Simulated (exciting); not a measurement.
**Core excitons at the Mg K edge of MgS (Niningerite)**

Aim: the Mg K absorption edge of MgS (Niningerite) with the electron–hole interaction treated explicitly, and what each term of the kernel does.

Program: exciting sodium. Level of theory: X-ray absorption, core-level Bethe-Salpeter equation, exchange and statically screened direct term, Tamm-Dancoff, all-electron LAPW+lo LDA. Results are calculated unless marked as measured.

## 1. Set-up

Symmetry: Fm-3m, No. 225, cubic system. The conventional cell has a = 5.203 Å, b = 5.203 Å, c = 5.203 Å, α = 90.00°, β = 90.00°, γ = 90.00°. S has 6 Mg at 2.60 Å nearest. Mg has 6 S at 2.60 Å nearest. Farther neighbours and most contacts between anions are not listed.

As a file:

```xyz
2
Lattice="0.0000 2.6016 2.6016 2.6016 0.0000 2.6016 2.6016 2.6016 0.0000" Properties=species:S:1:pos:R:3 pbc="T T T"
S     2.6016    2.6016    2.6016
Mg    0.0000    0.0000    0.0000
```

Differences between curves are given as r.m.s. difference over r.m.s. height.

## 2. The self-consistent potential

The species files are the program's own, with muffin-tin radii set in the input.

File input.xml:

```
<input>
  <title>MgS</title>
  <structure speciespath="." autormt="false" epslat="1.0e-5">
    <crystal>
      <basevect>0.0000000000 4.9164059712 4.9164059712</basevect>
      <basevect>4.9164059712 0.0000000000 4.9164059712</basevect>
      <basevect>4.9164059712 4.9164059712 0.0000000000</basevect>
    </crystal>
    <species speciesfile="S.xml" rmt="2.300">
      <atom coord="0.5000000000 0.5000000000 0.5000000000"/>
    </species>
    <species speciesfile="Mg.xml" rmt="2.300">
      <atom coord="0.0000000000 0.0000000000 0.0000000000"/>
    </species>
  </structure>
  <groundstate do="fromscratch" xctype="LDA_PW" ngridk="5 5 5" rgkmax="7" gmaxvr="14" nempty="8" swidth="0.001" maxscl="100" epsengy="1e-5"/>
</input>
```

Launch:

```sh
$ OMP_NUM_THREADS=1 mpirun -n 2 exciting
```

The log of the run:

```text
EXCITING SODIUM started
********************************************************************************
* Ground-state run starting from atomic densities                              *
********************************************************************************
+ Starting initialization                                                      +
 Lattice vectors (cartesian) :
      0.0000000000      4.9164059712      4.9164059712
      4.9164059712      0.0000000000      4.9164059712
      4.9164059712      4.9164059712      0.0000000000
 Reciprocal lattice vectors (cartesian) :
     -0.6390018790      0.6390018790      0.6390018790
      0.6390018790     -0.6390018790      0.6390018790
      0.6390018790      0.6390018790     -0.6390018790
 Unit cell volume                           :     237.6693662258
 Brillouin zone volume                      :       1.0436776829
 Species :    1 (S)
     parameters loaded from                 :    S.xml
     name                                   :    sulphur
     nuclear charge                         :     -16.00000000
     electronic charge                      :      16.00000000
     atomic mass                            :   58452.74216000
     muffin-tin radius                      :       2.30000000
     # of radial points in muffin-tin       :     300
     atomic positions (lattice) :
       1 :   0.00000000  0.00000000  0.00000000
 Species :    2 (Mg)
     parameters loaded from                 :    Mg.xml
     name                                   :    magnesium
     nuclear charge                         :     -12.00000000
     electronic charge                      :      12.00000000
     atomic mass                            :   44305.30463000
     muffin-tin radius                      :       2.30000000
     # of radial points in muffin-tin       :     300
     atomic positions (lattice) :
       1 :   0.50000000  0.50000000  0.50000000
 Total number of atoms per unit cell        :       2
 Spin treatment                             :    spin-unpolarised
 Number of Bravais lattice symmetries       :      48
 Number of crystal symmetries               :      48
 k-point grid                               :       5    5    5
 Total number of k-points                   :      10
 k-point set is reduced with crystal symmetries
 R^MT_min * |G+k|_max (rgkmax)              :       7.00000000
 Species with R^MT_min                      :       1 (S)
 Maximum |G+k| for APW functions            :       3.04347826
 Maximum |G| for potential and density      :      14.00000000
 G-vector grid sizes                        :      32    32    32
 Total number of G-vectors                  :   11017
 Maximum angular momentum used for
     APW functions                          :       8
     computing H and O matrix elements      :       8
     potential and density                  :       8
     inner part of muffin-tin               :       2
 Total nuclear charge                       :     -28.00000000
 Total electronic charge                    :      28.00000000
 Total core charge                          :      12.00000000
 Total valence charge                       :      16.00000000
 Number of empty states                     :       8
 Total number of valence states             :      17
 Maximum Hamiltonian size                   :     134
 Maximum number of plane-waves              :     122
 Total number of local-orbitals             :      12
 Exchange-correlation type                  :       3
     Perdew-Wang, Phys. Rev. B 45, 13244 (1992)
 Smearing scheme                            :    Gaussian
 Smearing width                             :       0.00100000
 Using multisecant Broyden potential mixing
+ Ending initialization                                                        +
********************************************************************************
* Groundstate module started                                                   *
********************************************************************************
 Output level for this task is set to normal
+ Self-consistent loop started                                                 +
 Density and potential initialised from atomic data
+ SCF iteration number :    1                                                  +
 Total energy                               :      -598.82929791
 _______________________________________________________________
 Fermi energy                               :         0.16706305
 Kinetic energy                             :       598.41630014
 Coulomb energy                             :     -1157.07381661
 Exchange energy                            :       -38.01199257
 Correlation energy                         :        -2.15978887
 DOS at Fermi energy (states/Ha/cell)       :         0.00000000
 Electron charges :
     core                                   :        12.00000000
     core leakage                           :         0.00003667
     valence                                :        16.00000000
     interstitial                           :         2.34999933
     charge in muffin-tin spheres :
                  atom     1     S          :        15.15950076
                  atom     2    Mg          :        10.49049990
     total charge in muffin-tins            :        25.65000067
     total charge                           :        28.00000000
 Estimated fundamental gap                  :         0.14559346
        valence-band maximum at    1      0.0000  0.0000  0.0000
     conduction-band minimum at    8      0.4000  0.4000  0.0000
[... further iterations ...]
| Convergence targets achieved. Performing final SCF iteration                 +
 Total energy                               :      -597.63818690
 _______________________________________________________________
 Fermi energy                               :         0.18185749
 Kinetic energy                             :       598.91457822
 Coulomb energy                             :     -1156.46247930
 Exchange energy                            :       -37.93435739
 Correlation energy                         :        -2.15592843
 DOS at Fermi energy (states/Ha/cell)       :         0.00000000
 Electron charges :
     core                                   :        12.00000000
     core leakage                           :         0.00003754
     valence                                :        16.00000000
     interstitial                           :         2.50767175
     charge in muffin-tin spheres :
                  atom     1     S          :        14.91606221
                  atom     2    Mg          :        10.57626603
     total charge in muffin-tins            :        25.49232825
     total charge                           :        28.00000000
 Estimated fundamental gap                  :         0.10941954
        valence-band maximum at    1      0.0000  0.0000  0.0000
     conduction-band minimum at    8      0.4000  0.4000  0.0000
+ Self-consistent loop stopped                                                 +
 STATE.OUT is written
********************************************************************************
* Groundstate module stopped                                                   *
********************************************************************************
 Total time spent (seconds)                 :         9.21
- CAUTION! Warnings have been written in file WARNING.OUT !                    -
| EXCITING SODIUM stopped                                                      =
```

It took 10 s on 2 MPI ranks of Arm Neoverse V1, shared host.

The warnings file holds hints only, no warning.

The mesh shows a gap of 2.98 eV. Core levels (Dirac, from the valence top):

| atom | level | energy (eV) |
| --- | --- | --- |
| S | 1s1/2 | -2388.8 |
| S | 2s1/2 | -202.8 |
| S | 2p1/2 | -149.4 |
| S | 2p3/2 | -148.1 |
| Mg | 1s1/2 | -1248.1 |

## 3. A richer basis for the empty states

Each species file gets more local orbitals, built from u and its energy derivative at 0.15 Ha and u at 0.9 Ha.

input.xml is that of step 2.

File SPECIES.xml, added lines:

```
<lo l="L">  <!-- L = 0, 1, 2 -->
  <wf matchingOrder="0" trialEnergy="0.1500" searchE="false"/>
  <wf matchingOrder="1" trialEnergy="0.1500" searchE="false"/>
  <wf matchingOrder="0" trialEnergy="0.9000" searchE="false"/>
</lo>
```

Launch:

```sh
$ OMP_NUM_THREADS=1 mpirun -n 2 exciting
```

The log of the run:

```text
EXCITING SODIUM started
********************************************************************************
* Ground-state run starting from atomic densities                              *
********************************************************************************
+ Starting initialization                                                      +
[... lattice and species ...]
 Spin treatment                             :    spin-unpolarised
 Number of Bravais lattice symmetries       :      48
[...]
+ Self-consistent loop stopped                                                 +
 STATE.OUT is written
********************************************************************************
* Groundstate module stopped                                                   *
********************************************************************************
 Total time spent (seconds)                 :         8.35
- CAUTION! Warnings have been written in file WARNING.OUT !                    -
| EXCITING SODIUM stopped                                                      =
[key lines of the parts left out:]
Total energy                               :      -597.63853678
Fermi energy                               :         0.18219141
```

Wall time 9 s (2 MPI ranks).

Against the first ground state the total energy moves by -5 meV an atom and the gap by -0.01 eV.

[end of part 1 of 3]

[Banner, clock and machine lines of the logs are left out without a mark of their own.]

[Logs are printed without paths, hosts, clocks, repeated set-up lines and the standing remarks that a program may print on its own settings, such as how far it seeks lower states.]

[Hosts, paths, dates, database ids (printed as entryN), source tags and the programs' standing remarks are cut or masked in the printed files.]
